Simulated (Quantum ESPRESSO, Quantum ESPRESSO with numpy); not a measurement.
# Strain and the band edges of Mg2SO (invented, alpha-NaFeO2 type), part 2 of 2

Aim: how do the band edges of Mg2SO (invented, alpha-NaFeO2 type) move and split under small strains? The cell was relaxed beforehand at this level; its volume lies 6.1 % over that of the starting entry.

Quantum ESPRESSO 7.5; DFT PBE, scalar-relativistic, plane waves, GBRV ultrasoft pseudopotentials.

So far. Step 2 (Ground state): At this level the gap is 0.97 eV on the k-mesh of the self-consistent run, which can miss the band edges. Step 3 (Effective masses): The refined gap is 0.966 eV, within a few meV of the value on the ground-state mesh.

### Step 9. Strained cell: along x, +1 %

Contents of bands.in:

```
&control
  verbosity = 'high'
   calculation = 'bands'
   prefix = 'x'
   outdir = './tmp'
   pseudo_dir = './pseudo'
/
&system
  nbnd = 24
   ibrav = 0
   nat = 4
   ntyp = 3
   ecutwfc = 45.0
   ecutrho = 270.0
   occupations = 'fixed'
/
&electrons
  diago_full_acc = .true.
  diago_thr_init = 1.0d-9
   conv_thr = 1.0d-10
   mixing_beta = 0.7
   electron_maxstep = 100
/
ATOMIC_SPECIES
 O      15.9990  O.upf
 S      32.0600  S.upf
 Mg     24.3050  Mg.upf
CELL_PARAMETERS angstrom
     1.699414897    0.971443216    5.545207388
    -1.699414897    0.971443216    5.545207388
     0.000000000   -1.942886432    5.545207388
ATOMIC_POSITIONS crystal
 O      0.000000000   0.000000000   0.000000000
 S      0.500000000   0.500000000   0.500000000
 Mg     0.259219810   0.259219810   0.265701968
 Mg     0.740780190   0.740780190   0.734298032
K_POINTS crystal
 2
   0.000000000  0.000000000  0.000000000 1
   0.000000000  0.000000000  0.000000000 1
```

Command:

```bash
$ OMP_NUM_THREADS=1 mpirun -n 4 pw.x -nk 4 -in bands.in > bands.out
```

The program printed:

```text
[banner, memory and clock lines left out]
Program PWSCF v.7.5

     Atomic positions and unit cell read from directory:
     ./tmp/x.save/

     Message from routine setup:
     using ibrav=0 with symmetry is DISCOURAGED, use correct ibrav instead

     Message from routine divide_et_impera:
     suboptimal parallelization: some nodes have no k-points

     G-vector sticks info

     bravais-lattice index     =            0
     lattice parameter (alat)  =      11.1127  a.u.
     unit-cell volume          =     370.6658 (a.u.)^3
     number of atoms/cell      =            4
[...]
End of band structure calculation

          k = 0.0000 0.0000 0.0000 (  1897 PWs)   bands (ev):

   -67.4233 -67.4208 -34.2137 -34.1887 -34.1839 -34.1823 -34.1792 -34.1777
   -10.0731  -5.2043   1.9869   5.0548   5.0582   6.3485   7.8058   7.8942
     8.8339  13.6600  16.0380  16.1798  17.1406  17.2787  17.3028  17.9146

          k = 0.0000 0.0000 0.0000 (  1897 PWs)   bands (ev):

   -67.4233 -67.4208 -34.2137 -34.1887 -34.1839 -34.1823 -34.1792 -34.1777
   -10.0731  -5.2043   1.9869   5.0548   5.0582   6.3485   7.8058   7.8942
     8.8339  13.6600  16.0380  16.1798  17.1406  17.2787  17.3028  17.9146

     XML data file, pseudopotentials, collected wavefunctions
```

Run time: 2.2 s. Hardware: 4 MPI ranks of Arm Neoverse V1, shared host; peak memory 0.14 GiB; 8.4 s of CPU time.

From the highest filled level of the list; bands 1 to 16 are filled. Levels at the listed points:

```tsv
k1	k2	k3	band 14 (eV)	band 15 (eV)	band 16 (eV)	band 17 (eV)	band 18 (eV)	band 19 (eV)
0	0	0	-1.546	-0.0884	0	0.9397	5.766	8.144
0	0	0	-1.546	-0.0884	0	0.9397	5.766	8.144
```

### Step 10. Ground state of the strained cell: along x, -1 %

The same strain reversed: the difference of the two runs gives the linear term.

The cell differs from the one that the last finished run ended in (γ 33.6 → 33.0°; other edges change by under 0.2 %).

Contents of relax.in:

```
&control
   calculation = 'relax'
   prefix = 'x'
   outdir = './tmp'
   pseudo_dir = './pseudo'
   tprnfor = .true.
   tstress = .true.
   forc_conv_thr = 1.5d-04
   etot_conv_thr = 1.0d-06
   nstep = 40
/
&system
   ibrav = 0
   nat = 4
   ntyp = 3
   ecutwfc = 45.0
   ecutrho = 270.0
   occupations = 'fixed'
   nbnd = 18
/
&electrons
   conv_thr = 1.0d-10
   mixing_beta = 0.7
   electron_maxstep = 100
/
&ions
/
ATOMIC_SPECIES
 O      15.9990  O.upf
 S      32.0600  S.upf
 Mg     24.3050  Mg.upf
CELL_PARAMETERS angstrom
     1.665763117    0.971443216    5.545207388
    -1.665763117    0.971443216    5.545207388
     0.000000000   -1.942886432    5.545207388
ATOMIC_POSITIONS crystal
 O      0.000000000   0.000000000   0.000000000
 S      0.500000000   0.500000000   0.500000000
 Mg     0.261461713   0.261461713   0.261461713
 Mg     0.738538287   0.738538287   0.738538287
K_POINTS automatic
 6 6 6 0 0 0
```

Command:

```bash
$ OMP_NUM_THREADS=1 mpirun -n 4 pw.x -nk 4 -in relax.in > relax.out
```

The program printed:

```text
[banner, memory and clock lines left out]
Program PWSCF v.7.5

     Message from routine setup:
     using ibrav=0 with symmetry is DISCOURAGED, use correct ibrav instead

     G-vector sticks info

     bravais-lattice index     =            0
     lattice parameter (alat)  =      11.0944  a.u.
     unit-cell volume          =     363.3259 (a.u.)^3
     number of atoms/cell      =            4
     number of atomic types    =            3
     number of electrons       =        32.00
[...]
bfgs converged in   9 scf cycles and   8 bfgs steps
     (criteria: energy <  1.0E-06 Ry, force <  1.5E-04 Ry/Bohr)

     End of BFGS Geometry Optimization

     Final energy             =    -307.4406938066 Ry

     File ./tmp/x.bfgs deleted, as requested
Begin final coordinates

ATOMIC_POSITIONS (crystal)
[...]
Mg               0.2635887779        0.2635887779        0.2573986668
Mg               0.7364112221        0.7364112221        0.7426013332
End final coordinates

     XML data file, charge density, pseudopotentials, collected wavefunctions
[key lines of the parts left out:]
!    total energy              =    -307.44069381 Ry
convergence has been achieved in   6 iterations
```

The job ended after 2.7 min (4 MPI ranks; peak memory 0.14 GiB; 11 min of CPU time).

The steps of the relaxation:

```tsv
step	energy less that of the first step (eV)	largest force (eV/Å)
1	0.0000	0.0501
2	-0.0001	0.0446
3	-0.0002	0.0393
4	-0.0003	0.0323
5	-0.0004	0.0230
6	-0.0006	0.0134
7	-0.0006	0.0097
8	-0.0006	0.0061
9	-0.0006	0.0008
```

The atoms that moved most (Å):

```tsv
atom	dx	dy	dz	length
Mg3	0.000	0.012	0.001	0.012
Mg4	0.000	-0.012	-0.001	0.012
```

Final coordinates:

```
O S Mg
1.0
     1.66576    0.97144    5.54521
    -1.66576    0.97144    5.54521
     0.00000   -1.94289    5.54521
O S Mg
1 1 2
Direct
  0.00000 0.00000 0.00000
  0.50000 0.50000 0.50000
  0.26359 0.26359 0.25740
  0.73641 0.73641 0.74260
```

First to last step the energy falls by 0.001 eV; the largest move, 0.012 Å, is that of Mg3 and 1 other atom alike.

### Step 11. Strained cell: along x, -1 %

bands.in, as its differences from that of step 9:

```diff
@@ -28,4 +28,4 @@
 CELL_PARAMETERS angstrom
-     1.699414897    0.971443216    5.545207388
-    -1.699414897    0.971443216    5.545207388
+     1.665763117    0.971443216    5.545207388
+    -1.665763117    0.971443216    5.545207388
      0.000000000   -1.942886432    5.545207388
@@ -34,4 +34,4 @@
  S      0.500000000   0.500000000   0.500000000
- Mg     0.259219810   0.259219810   0.265701968
- Mg     0.740780190   0.740780190   0.734298032
+ Mg     0.263588778   0.263588778   0.257398667
+ Mg     0.736411222   0.736411222   0.742601333
 K_POINTS crystal
```

Command:

```bash
$ OMP_NUM_THREADS=1 mpirun -n 4 pw.x -nk 4 -in bands.in > bands.out
```

The program printed:

```text
[banner, memory and clock lines left out]
Program PWSCF v.7.5

     Atomic positions and unit cell read from directory:
     ./tmp/x.save/

     Message from routine setup:
     using ibrav=0 with symmetry is DISCOURAGED, use correct ibrav instead

     Message from routine divide_et_impera:
     suboptimal parallelization: some nodes have no k-points

     G-vector sticks info

     bravais-lattice index     =            0
     lattice parameter (alat)  =      11.0944  a.u.
     unit-cell volume          =     363.3259 (a.u.)^3
     number of atoms/cell      =            4
[...]
End of band structure calculation

          k = 0.0000 0.0000 0.0000 (  1865 PWs)   bands (ev):

   -67.1446 -67.1419 -33.9358 -33.9090 -33.9063 -33.9050 -33.9009 -33.9005
    -9.9747  -5.0429   2.0836   5.2197   5.2272   6.5089   8.1490   8.2421
     9.1401  14.1110  16.4237  16.5663  17.4139  17.4982  17.6558  18.2601

          k = 0.0000 0.0000 0.0000 (  1865 PWs)   bands (ev):

   -67.1446 -67.1419 -33.9358 -33.9090 -33.9063 -33.9050 -33.9009 -33.9005
    -9.9747  -5.0429   2.0836   5.2197   5.2272   6.5089   8.1490   8.2421
     9.1401  14.1110  16.4237  16.5663  17.4139  17.4982  17.6558  18.2601

     XML data file, pseudopotentials, collected wavefunctions
```

Run time: 2.2 s. Hardware: 4 MPI ranks; peak memory 0.14 GiB; 8.5 s of CPU time.

From the highest filled level of the list; bands 1 to 16 are filled. Levels at the listed points:

```tsv
k1	k2	k3	band 14 (eV)	band 15 (eV)	band 16 (eV)	band 17 (eV)	band 18 (eV)	band 19 (eV)
0	0	0	-1.733	-0.0931	0	0.8979	5.869	8.181
0	0	0	-1.733	-0.0931	0	0.8979	5.869	8.181
```

### Step 12. Ground state of the strained cell: along z, +1 %

A stretch along z gives the potentials and stresses for that axis.

The cell differs from the one that the last finished run ended in (a 5.871 → 5.928 Å, b 5.871 → 5.928 Å, c 5.876 → 5.928 Å, α 33.2 → 33.0°, β 33.2 → 33.0°).

relax.in, as its differences from that of step 10:

```diff
@@ -32,5 +32,5 @@
 CELL_PARAMETERS angstrom
-     1.665763117    0.971443216    5.545207388
-    -1.665763117    0.971443216    5.545207388
-     0.000000000   -1.942886432    5.545207388
+     1.682589007    0.971443216    5.600659462
+    -1.682589007    0.971443216    5.600659462
+     0.000000000   -1.942886432    5.600659462
 ATOMIC_POSITIONS crystal
```

Command:

```bash
$ OMP_NUM_THREADS=1 mpirun -n 4 pw.x -nk 4 -in relax.in > relax.out
```

The program printed:

```text
[banner, memory and clock lines left out]
Program PWSCF v.7.5

     Message from routine setup:
     using ibrav=0 with symmetry is DISCOURAGED, use correct ibrav instead

     G-vector sticks info

     bravais-lattice index     =            0
     lattice parameter (alat)  =      11.2025  a.u.
     unit-cell volume          =     370.6658 (a.u.)^3
     number of atoms/cell      =            4
     number of atomic types    =            3
     number of electrons       =        32.00
[...]
bfgs converged in   4 scf cycles and   3 bfgs steps
     (criteria: energy <  1.0E-06 Ry, force <  1.5E-04 Ry/Bohr)

     End of BFGS Geometry Optimization

     Final energy             =    -307.4406854287 Ry

     File ./tmp/x.bfgs deleted, as requested
Begin final coordinates

ATOMIC_POSITIONS (crystal)
[...]
Mg               0.2613865018        0.2613865018        0.2613865018
Mg               0.7386134982        0.7386134982        0.7386134982
End final coordinates

     XML data file, charge density, pseudopotentials, collected wavefunctions
[key lines of the parts left out:]
!    total energy              =    -307.44068543 Ry
convergence has been achieved in   6 iterations
```

The job ended after 42 s (4 MPI ranks; peak memory 0.14 GiB; 2.8 min of CPU time).

### Step 13. Strained cell: along z, +1 %

bands.in, as its differences from that of step 11:

```diff
@@ -28,5 +28,5 @@
 CELL_PARAMETERS angstrom
-     1.665763117    0.971443216    5.545207388
-    -1.665763117    0.971443216    5.545207388
-     0.000000000   -1.942886432    5.545207388
+     1.682589007    0.971443216    5.600659462
+    -1.682589007    0.971443216    5.600659462
+     0.000000000   -1.942886432    5.600659462
 ATOMIC_POSITIONS crystal
@@ -34,4 +34,4 @@
  S      0.500000000   0.500000000   0.500000000
- Mg     0.263588778   0.263588778   0.257398667
- Mg     0.736411222   0.736411222   0.742601333
+ Mg     0.261386502   0.261386502   0.261386502
+ Mg     0.738613498   0.738613498   0.738613498
 K_POINTS crystal
```

Command:

```bash
$ OMP_NUM_THREADS=1 mpirun -n 4 pw.x -nk 4 -in bands.in > bands.out
```

The program printed:

```text
[banner, memory and clock lines left out]
Program PWSCF v.7.5

     Atomic positions and unit cell read from directory:
     ./tmp/x.save/

     Message from routine setup:
     using ibrav=0 with symmetry is DISCOURAGED, use correct ibrav instead

     Message from routine divide_et_impera:
     suboptimal parallelization: some nodes have no k-points

     G-vector sticks info

     bravais-lattice index     =            0
     lattice parameter (alat)  =      11.2025  a.u.
     unit-cell volume          =     370.6658 (a.u.)^3
     number of atoms/cell      =            4
[...]
End of band structure calculation

          k = 0.0000 0.0000 0.0000 (  1889 PWs)   bands (ev):

   -67.4245 -67.4221 -34.2114 -34.1869 -34.1853 -34.1853 -34.1811 -34.1811
   -10.1127  -5.2048   1.9351   5.0601   5.0601   6.2658   7.9539   7.9539
     8.8269  13.7924  16.2446  16.2446  17.0493  17.3331  17.3331  17.7570

          k = 0.0000 0.0000 0.0000 (  1889 PWs)   bands (ev):

   -67.4245 -67.4221 -34.2114 -34.1869 -34.1853 -34.1853 -34.1811 -34.1811
   -10.1127  -5.2048   1.9351   5.0601   5.0601   6.2658   7.9539   7.9539
     8.8269  13.7924  16.2446  16.2446  17.0493  17.3331  17.3331  17.7570

     XML data file, pseudopotentials, collected wavefunctions
```

Elapsed: 2.2 s, on 4 MPI ranks; peak memory 0.14 GiB; 8.3 s of CPU time.

From the highest filled level of the list; bands 1 to 16 are filled. Levels at the listed points:

```tsv
k1	k2	k3	band 14 (eV)	band 15 (eV)	band 16 (eV)	band 17 (eV)	band 18 (eV)	band 19 (eV)
0	0	0	-1.688	0	0	0.873	5.838	8.291
0	0	0	-1.688	0	0	0.873	5.838	8.291
```

### Step 14. Ground state of the strained cell: along z, -1 %

The same strain reversed: the difference of the two runs gives the linear term.

The cell differs from the one that the last finished run ended in (a 5.928 → 5.823 Å, b 5.928 → 5.823 Å, c 5.928 → 5.823 Å, α 33.0 → 33.6°, β 33.0 → 33.6°, γ 33.0 → 33.6°).

relax.in, as its differences from that of step 12:

```diff
@@ -32,5 +32,5 @@
 CELL_PARAMETERS angstrom
-     1.682589007    0.971443216    5.600659462
-    -1.682589007    0.971443216    5.600659462
-     0.000000000   -1.942886432    5.600659462
+     1.682589007    0.971443216    5.489755314
+    -1.682589007    0.971443216    5.489755314
+     0.000000000   -1.942886432    5.489755314
 ATOMIC_POSITIONS crystal
```

Command:

```bash
$ OMP_NUM_THREADS=1 mpirun -n 4 pw.x -nk 4 -in relax.in > relax.out
```

The program printed:

```text
[banner, memory and clock lines left out]
Program PWSCF v.7.5

     Message from routine setup:
     using ibrav=0 with symmetry is DISCOURAGED, use correct ibrav instead

     G-vector sticks info

     bravais-lattice index     =            0
     lattice parameter (alat)  =      11.0047  a.u.
     unit-cell volume          =     363.3259 (a.u.)^3
     number of atoms/cell      =            4
     number of atomic types    =            3
     number of electrons       =        32.00
[...]
bfgs converged in   4 scf cycles and   3 bfgs steps
     (criteria: energy <  1.0E-06 Ry, force <  1.5E-04 Ry/Bohr)

     End of BFGS Geometry Optimization

     Final energy             =    -307.4406671002 Ry

     File ./tmp/x.bfgs deleted, as requested
Begin final coordinates

ATOMIC_POSITIONS (crystal)
[...]
Mg               0.2615328354        0.2615328354        0.2615328354
Mg               0.7384671646        0.7384671646        0.7384671646
End final coordinates

     XML data file, charge density, pseudopotentials, collected wavefunctions
[key lines of the parts left out:]
!    total energy              =    -307.44066710 Ry
convergence has been achieved in   6 iterations
```

Run time: 43 s. Hardware: 4 MPI ranks; peak memory 0.14 GiB.

### Step 15. Strained cell: along z, -1 %

bands.in, as its differences from that of step 13:

```diff
@@ -28,5 +28,5 @@
 CELL_PARAMETERS angstrom
-     1.682589007    0.971443216    5.600659462
-    -1.682589007    0.971443216    5.600659462
-     0.000000000   -1.942886432    5.600659462
+     1.682589007    0.971443216    5.489755314
+    -1.682589007    0.971443216    5.489755314
+     0.000000000   -1.942886432    5.489755314
 ATOMIC_POSITIONS crystal
@@ -34,4 +34,4 @@
  S      0.500000000   0.500000000   0.500000000
- Mg     0.261386502   0.261386502   0.261386502
- Mg     0.738613498   0.738613498   0.738613498
+ Mg     0.261532835   0.261532835   0.261532835
+ Mg     0.738467165   0.738467165   0.738467165
 K_POINTS crystal
```

Command:

```bash
$ OMP_NUM_THREADS=1 mpirun -n 4 pw.x -nk 4 -in bands.in > bands.out
```

The program printed:

```text
[banner, memory and clock lines left out]
Program PWSCF v.7.5

     Atomic positions and unit cell read from directory:
     ./tmp/x.save/

     Message from routine setup:
     using ibrav=0 with symmetry is DISCOURAGED, use correct ibrav instead

     Message from routine divide_et_impera:
     suboptimal parallelization: some nodes have no k-points

     G-vector sticks info

     bravais-lattice index     =            0
     lattice parameter (alat)  =      11.0047  a.u.
     unit-cell volume          =     363.3259 (a.u.)^3
     number of atoms/cell      =            4
[...]
End of band structure calculation

          k = 0.0000 0.0000 0.0000 (  1853 PWs)   bands (ev):

   -67.1447 -67.1419 -33.9391 -33.9110 -33.9049 -33.9049 -33.8997 -33.8997
    -9.9341  -5.0401   2.1367   5.2198   5.2198   6.5938   8.0903   8.0903
     9.1455  13.9821  16.3543  16.3543  17.4565  17.4565  17.6604  18.4244

          k = 0.0000 0.0000 0.0000 (  1853 PWs)   bands (ev):

   -67.1447 -67.1419 -33.9391 -33.9110 -33.9049 -33.9049 -33.8997 -33.8997
    -9.9341  -5.0401   2.1367   5.2198   5.2198   6.5938   8.0903   8.0903
     9.1455  13.9821  16.3543  16.3543  17.4565  17.4565  17.6604  18.4244

     XML data file, pseudopotentials, collected wavefunctions
```

Elapsed: 2.3 s, on 4 MPI ranks; peak memory 0.14 GiB; 8.9 s of CPU time.

From the highest filled level of the list; bands 1 to 16 are filled. Levels at the listed points:

```tsv
k1	k2	k3	band 14 (eV)	band 15 (eV)	band 16 (eV)	band 17 (eV)	band 18 (eV)	band 19 (eV)
0	0	0	-1.496	0	0	1.055	5.892	8.264
0	0	0	-1.496	0	0	1.055	5.892	8.264
```

### Step 16. Deformation potentials

Levels of different cells share no zero. Differences between bands need none; single edges are taken against the potential at the nuclei and a deep semicore band.

This step: DFT PBE, scalar-relativistic, plane waves, GBRV ultrasoft pseudopotentials (Quantum ESPRESSO with numpy post-processing).

This step gave:

| Quantity | Value |
| --- | --- |
| modulus for uniform scaling (Voigt) | 98 GPa |
| conduction volume potential | -1.569 eV, from the deepest semicore band |
| valence volume potential | 0.188 eV, from the deepest semicore band |
| longitudinal constants | 165.2, 165.2, 205.5 GPa, along x, y and z of the run's Cartesian frame, ions relaxed |
| effective acoustic potentials | 1.68, 6.45 eV, electrons and holes, as the scattering model takes them: the volume part, with a shear part where a uniaxial potential or b and d were obtained; below cubic symmetry the r.m.s. over the strain directions that were run, each counted once |
| bulk modulus | 98 GPa |
| volume deformation potential of the gap | -1.758 eV, dE_gap/dlnV |
| pressure coefficient of the gap | 16.8 meV/GPa |

Central differences at +-0.01; hydro per unit volume strain; mean over a degenerate set; potential at the nuclei: smooth potential under a Gaussian of 0.2 Å, mean over atoms; neither reference gives absolute potentials. Deformation, by row:

```tsv
strain	band	point	kx (Å⁻¹)	ky (Å⁻¹)	kz (Å⁻¹)	dE/d(strain), from the electrostatic potential at the nuclei (eV)	the same from the deepest semicore band (eV)	lowest branch less the mean (eV)	highest branch less the mean (eV)
hydro	conduction	Γ	0	0	0	-2.755	-1.569	-	-
hydro	valence	Γ	0	0	0	-0.997	0.188	0	0
xx	conduction	Γ	0	0	0	-2.548	-1.368	-	-
xx	valence	Γ	0	0	0	-4.518	-3.337	-4.537	4.537
zz	conduction	Γ	0	0	0	-3.125	-1.935	-	-
zz	valence	Γ	0	0	0	5.983	7.173	0	0
```

One per cent more volume, by uniform scaling, moves the gap of 0.97 eV by -18 meV.

### Step 17. What came out

```yaml
modulus_for_uniform_scaling_voigt: 98 GPa
conduction_volume_potential: -1.569 eV, from the deepest semicore band
valence_volume_potential: 0.188 eV, from the deepest semicore band
longitudinal_constants: 165.2, 165.2, 205.5 GPa, along x, y and z of the run's Cartesian frame, ions relaxed
effective_acoustic_potentials: 1.68, 6.45 eV, electrons and holes, as the scattering model takes them: the volume part, with a shear part where a uniaxial potential or b and d were obtained; below cubic symmetry the r.m.s. over the strain directions that were run, each counted once
bulk_modulus: 98 GPa
volume_deformation_potential_of_the_gap: -1.758 eV, dE_gap/dlnV
pressure_coefficient_of_the_gap: 16.8 meV/GPa
```

What this shows: The gap changes by -1.76 eV per unit of uniform volume strain, and by 17 meV per GPa of hydrostatic pressure. Uniform shrinking of the cell opens the gap. Differences between bands need no reference. Shifts of a single edge depend on the reference, and neither one used here is absolute. The structure was built on a prototype and is not known to exist; its stability against other structures was not tested. Below cubic symmetry pressure strains the axes unequally, so the pressure coefficient is built from the potentials along the axes and differs from −a/B.

[Launcher and loader lines and one remark on files are left out of these logs.]

[Logs are printed without paths, hosts, clocks, repeated set-up lines and the standing remarks that a program may print on its own settings, such as how far it seeks lower states.]

[Hosts, paths, dates, database ids (printed as entryN), source tags and the programs' standing remarks are cut or masked in the printed files.]
